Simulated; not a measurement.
# 1 ML Ni on Cu(001), 1 substrate layers: which magnetic order is lowest, part 2 of 2

A self-consistent run ends on one state, which hangs on the start. Several orders of 1 ML Ni on Cu(001), 1 substrate layers are therefore started and their energies compared.

Plane-wave spin-polarised DFT; first run at PBE; each input names its own settings.

So far. Step 4 (Order 1, typed as ferro +): The run ends ferromagnetic, with moments up to 0.554 μB.

### Step 5. Order 2, typed as antiferro q=(1/2,1/2,0) +−

Level of this step: PBE; plane-wave spin-polarised DFT, collinear, PAW, self-consistent single point; PAW set soft_1.

Wavevectors q are in fractions of the reciprocal vectors of the first cell as typed.

Opposed moments come next; the k mesh has the same density, so that energies compare.

The cell is doubled to 4 atoms to hold this order.

The input, input.yaml:

```yaml
crystal:
  lattice:
    - [5.112382, 0.0, 0.0]
    - [2.556191, 2.556191, 0.0]
    - [0.0, 0.0, 15.753211]
  atoms:
    - { symbol: Cu, position: [0.0, 0.0, 0.44682695] }
    - { symbol: Cu, position: [0.5, 0.0, 0.44682695] }
    - { symbol: Ni, position: [0.0, 0.5, 0.55317305], spin: 1.0 }
    - { symbol: Ni, position: [0.5, 0.5, 0.55317305], spin: -1.0 }
magnetization:
  spin_polarized: true
kpoints:
  mp_grid: { grid: [9, 18, 1] }
hamiltonian:
  xc: pbe
  pseudopotentials: { kind: paw, paw: { folder: soft_1 } }
scf:
  occupations: { method: fermi_dirac, width: 0.1 }
checkpoint:
  write: ground.run
  compress: false
  write_wavefunctions: false
  write_every: 100000
output:
  write_density: true
  write_potential: true
  elf: true
  volumetric_format: npy
```

Command:

```sh
> dft run input.yaml --threads 4 --pin off --max-ram 8192MiB --backend cpu --events-out ev --progress --plain --runs-dir out
```

Numbers of over 12 decimals in the logs are rounded to 6 here.

Output:

```text
[...]
Crystal: 4 atoms, lattice volume = 205.867 Å³
Basis set: ecut = 420 eV, 3989 PW (Γ)
Bands: 46, of which v1, the nominal top of the filled ones, is band 37 counted from 1 (36 counted from 0)
Symmetry: 8 space group operations
[...]
k-points: 30 of 162
[...]
Starting moments: Σ|m| = 2 μB on 2 of 4 sites
Starting magnetic order: antiferromagnet; a translation exchanges its spin sublattices: spin-degenerate at every k-point
[...]
SCF iter   1: F=—  HF=-24925.822678 eV  |F-HF|=—  |Δ(HF+E_count)|=         —  Δρ=9.02e-2 (↑9.02e-2 ↓9.02e-2)  dr2=5.78e1  dr2_m=2.57e0  M=0.000 μB ∫|m|=0.442 μB  β_m=0.30  ethr=3.10e-3  ⟨swp⟩=9.6  Hψ=6611  notcnv=0  defer=14
[...]
SCF iter  15: F=-24926.652320 eV  HF=-24926.652320 eV  |F-HF|=1.23e-9  |Δ(HF+E_count)|=   3.45e-8  Δρ=4.99e-7 (↑4.99e-7 ↓4.99e-7)  dr2=1.70e-9  dr2_m=7.81e-12  M=0.000 μB ∫|m|=0.000 μB  ethr=3.52e-12  ⟨swp⟩=11.4  Hψ=5168  notcnv=0
SCF 1 converged in 15 iterations: F = -24926.652320 eV  dr2 = 1.70e-9
[...]
the translation (0.5, 0, 0) carries every atom to within crystal.symmetry.tolerance of an atom of its element with the starting moment reversed, but both spin channels are solved: the run starts from a saved state that isn't shown to keep it, or this solve from the single point that its walk made first
[...]
SCF iter   6: F=-24926.675613 eV  HF=-24926.675613 eV  |F-HF|=1.11e-9  |Δ(HF+E_count)|=  1.96e-10  Δρ=6.68e-7 (↑4.38e-7 ↓6.68e-7)  dr2=1.80e-9  dr2_m=1.82e-10  M=1.101 μB ∫|m|=1.250 μB  ethr=2.46e-12  ⟨swp⟩=1.0  Hψ=10593  notcnv=0
SCF 2 converged in 6 iterations: F = -24926.675613 eV  dr2 = 1.80e-9
[...]
SCF iter   2: F=-24926.675613 eV  HF=-24926.675613 eV  |F-HF|=3.59e-9  |Δ(HF+E_count)|=  9.46e-11  Δρ=9.35e-7 (↑5.96e-7 ↓9.35e-7)  dr2=4.77e-9  dr2_m=1.54e-10  M=1.101 μB ∫|m|=1.250 μB  ethr=2.37e-12  ⟨swp⟩=5.8  Hψ=6864  notcnv=0
SCF 3 converged in 2 iterations: F = -24926.675613 eV  dr2 = 4.77e-9
WARN: the starting moments were not kept: 1 of 2 ended reversed and 1 kept their direction, counting a site from 0.1 of the cell's largest site moment. The largest reversed, site 3 (counted from 0, in the order of the report's site_moments_mub), started with -1.0 μB and closes at +5.5e-1 μB in its sphere. The starting moments cancel, and the net magnetisation is 1.2e0 μB in size, over 0.1 of its absolute magnetisatio [...]
WARN: The output density's exchange-correlation potential varies sharply where the density is thin. Do not read a vacuum level from v_tot or v_xc, or from such a field of the output density. On a cell that repeats whose density bears no net charge and no dipole along the vacuum's axis use v_es (v_loc + v_h of the components); under efield.dipole_correction with no amplitude use v_es + v_field, which holds any externa [...]
SCF converged after 2 iterations
Magnetization: 1.1012 μB (37.5506 up, 36.4494 down)
Absolute magnetization: 1.2510 μB (∫|ρ↑−ρ↓|, with the PAW one-centre terms)
[...]
Per-site moments (μB) at R_I (Å): [(0.023854, 1.016598), (0.023854, 1.016598), (0.554084, 1.016598), (0.554084, 1.016598)]
Free energy (F): -24926.675613 eV
[...]
Internal energy: -24926.470784 eV  (E = F + TS)
E sigma→0 (E₀):  -24926.573198 eV
Entropy (-TS):   -0.204829 eV (-51.207 meV/atom)
Fermi energy:    0.073827 eV
[...]
--- Band table (eV; the first three rows and the last of 60) ---
  k-point 0 ↑: bands = [... 33 lower, -0.5255, -0.5255, -0.4683, -0.4107, 0.0758, 1.6452, 4.2037, 4.2037, ... 5 higher]
  k-point 1 ↑: bands = [... 33 lower, -0.5871, -0.5204, -0.4831, -0.4262, 0.0037, 1.7762, 3.9838, 4.0017, ... 5 higher]
  k-point 2 ↑: bands = [... 33 lower, -0.6198, -0.5373, -0.5163, -0.4616, -0.1903, 2.1267, 3.4852, 3.5357, ... 5 higher]
  k-point 29 ↓: bands = [... 33 lower, -0.4772, -0.3602, -0.3602, -0.1787, -0.1787, 1.8197, 1.8197, 5.2714, ... 5 higher]
```

It took 87 s on 4 threads of Arm Neoverse V2, shared host; peak memory 1.4 GiB; 5.7 min of CPU time.

Site moment by atom:

```tsv
atom	site moment (μB)
Cu1	0.024
Cu2	0.024
Ni3	0.554
Ni4	0.554
```

The run ends ferromagnetic, with moments up to 0.554 μB; some typed moments turned over.

### Step 6. Start 3: antiferro q=(0,1/2,0) +−

The density is converged from the given moments; the state reached depends on that start.

The cell is doubled to 4 atoms to hold this order.

This run holds the same structure in another cell (a 5.112 → 2.556 Å, b 3.615 → 5.112 Å, γ 45.0 → 90.0°).

input.yaml, the sections that differ from step 5:

```yaml
crystal:
  lattice:
    - [2.556191, 0.0, 0.0]
    - [0.0, 5.112382, 0.0]
    - [0.0, 0.0, 15.753211]
  atoms:
    - { symbol: Cu, position: [0.0, 0.0, 0.44682695] }
    - { symbol: Cu, position: [0.0, 0.5, 0.44682695] }
    - { symbol: Ni, position: [0.5, 0.25, 0.55317305], spin: 1.0 }
    - { symbol: Ni, position: [0.5, 0.75, 0.55317305], spin: -1.0 }
kpoints:
  mp_grid: { grid: [18, 9, 1] }
# magnetization, hamiltonian, scf, checkpoint: as in step 5
# output: removed
```

Output:

```text
[...]
Crystal: 4 atoms, lattice volume = 205.867 Å³
Basis set: ecut = 420 eV, 4041 PW (Γ)
Bands: 46, of which v1, the nominal top of the filled ones, is band 37 counted from 1 (36 counted from 0)
Symmetry: 4 space group operations
[...]
k-points: 50 of 162
[...]
Starting moments: Σ|m| = 2 μB on 2 of 4 sites
[...]
k-point 0 ↑: bands = [... 33 lower, -0.2898, 0.0007, 0.0007, 0.1012, 0.2346, 0.6150, 1.2865, 1.6496, ... 5 higher]
  k-point 1 ↑: bands = [... 33 lower, -0.2784, -0.0743, 0.0060, 0.1004, 0.2017, 0.2155, 1.7104, 1.7939, ... 5 higher]
  k-point 2 ↑: bands = [... 33 lower, -0.2440, -0.2163, -0.1911, 0.0190, 0.0976, 0.1626, 1.6158, 2.1637, ... 5 higher]
  k-point 49 ↓: bands = [... 33 lower, -0.9445, -0.6343, -0.5427, 1.8907, 2.0381, 2.3857, 2.4970, 5.2649, ... 5 higher]
[key lines of the parts left out:]
SCF converged after 2 iterations
Magnetization: -1.1012 μB (36.4494 up, 37.5506 down)
Free energy (F): -24926.675608 eV
Fermi energy:    0.073791 eV
```

Wall time 3.7 min (4 threads); peak memory 2.1 GiB.

Site moment by atom:

```tsv
atom	site moment (μB)
Cu1	-0.024
Cu2	-0.024
Ni3	-0.554
Ni4	-0.554
```

The run ends ferromagnetic, with moments up to 0.554 μB; some typed moments turned over.

### Step 7. The states side by side

Lowest of the starts tried; no proof of the ground state; «order kept» is no where a typed moment turned over or fell under 0.15 μB. Ranking, by row:

```tsv
typed order	final state	order kept	energy over the lowest (meV an atom)	energy (meV a magnetic atom)	largest moment (μB)	net moment (μB a cell)	atoms
antiferro q=(1/2,1/2,0) +-	ferromagnetic	no	0	0	0.554	1.101	4
antiferro q=(0,1/2,0) +-	ferromagnetic	no	0.001	0.002	0.554	-1.101	4
ferro +	ferromagnetic	yes	0.001	0.002	0.554	0.551	2
```

### Step 8. Results

| Property | Result |
| --- | --- |
| lowest state found | ferromagnetic (typed antiferro q=(1/2,1/2,0) +−) |
| largest site moment in that state | 0.554 μB |
| net moment a cell in that state | 1.1 μB |

What this shows: Of the runs that finished, the ferromagnetic state from the start «antiferro q=(1/2,1/2,0) +−» lies lowest, with moments up to 0.554 μB. 2 of 3 starts lost or turned typed moments, so their energies belong to the state reached, not the one typed.

Caveats: Only free energies at a smearing of 0.1 eV are compared; with states at the Fermi level the differences shift at zero width. Only 1 distinct end states were reached, which is no proof of the ground state: further patterns and wavevectors are not in the ranking.

[Logs and program files are shortened in this print: banners, set-up blocks, solver, clock and traceback lines can be left out without a mark of their own.]

[Logs are printed without paths, hosts, clocks, repeated set-up lines and the standing remarks that a program may print on its own settings, such as how far it seeks lower states.]

[Hosts, paths, dates, database ids (printed as entryN), source tags and the programs' standing remarks are cut or masked in the printed files.]

[Where a cell is said to come from a database of computed structures, the database is the Materials Project.]
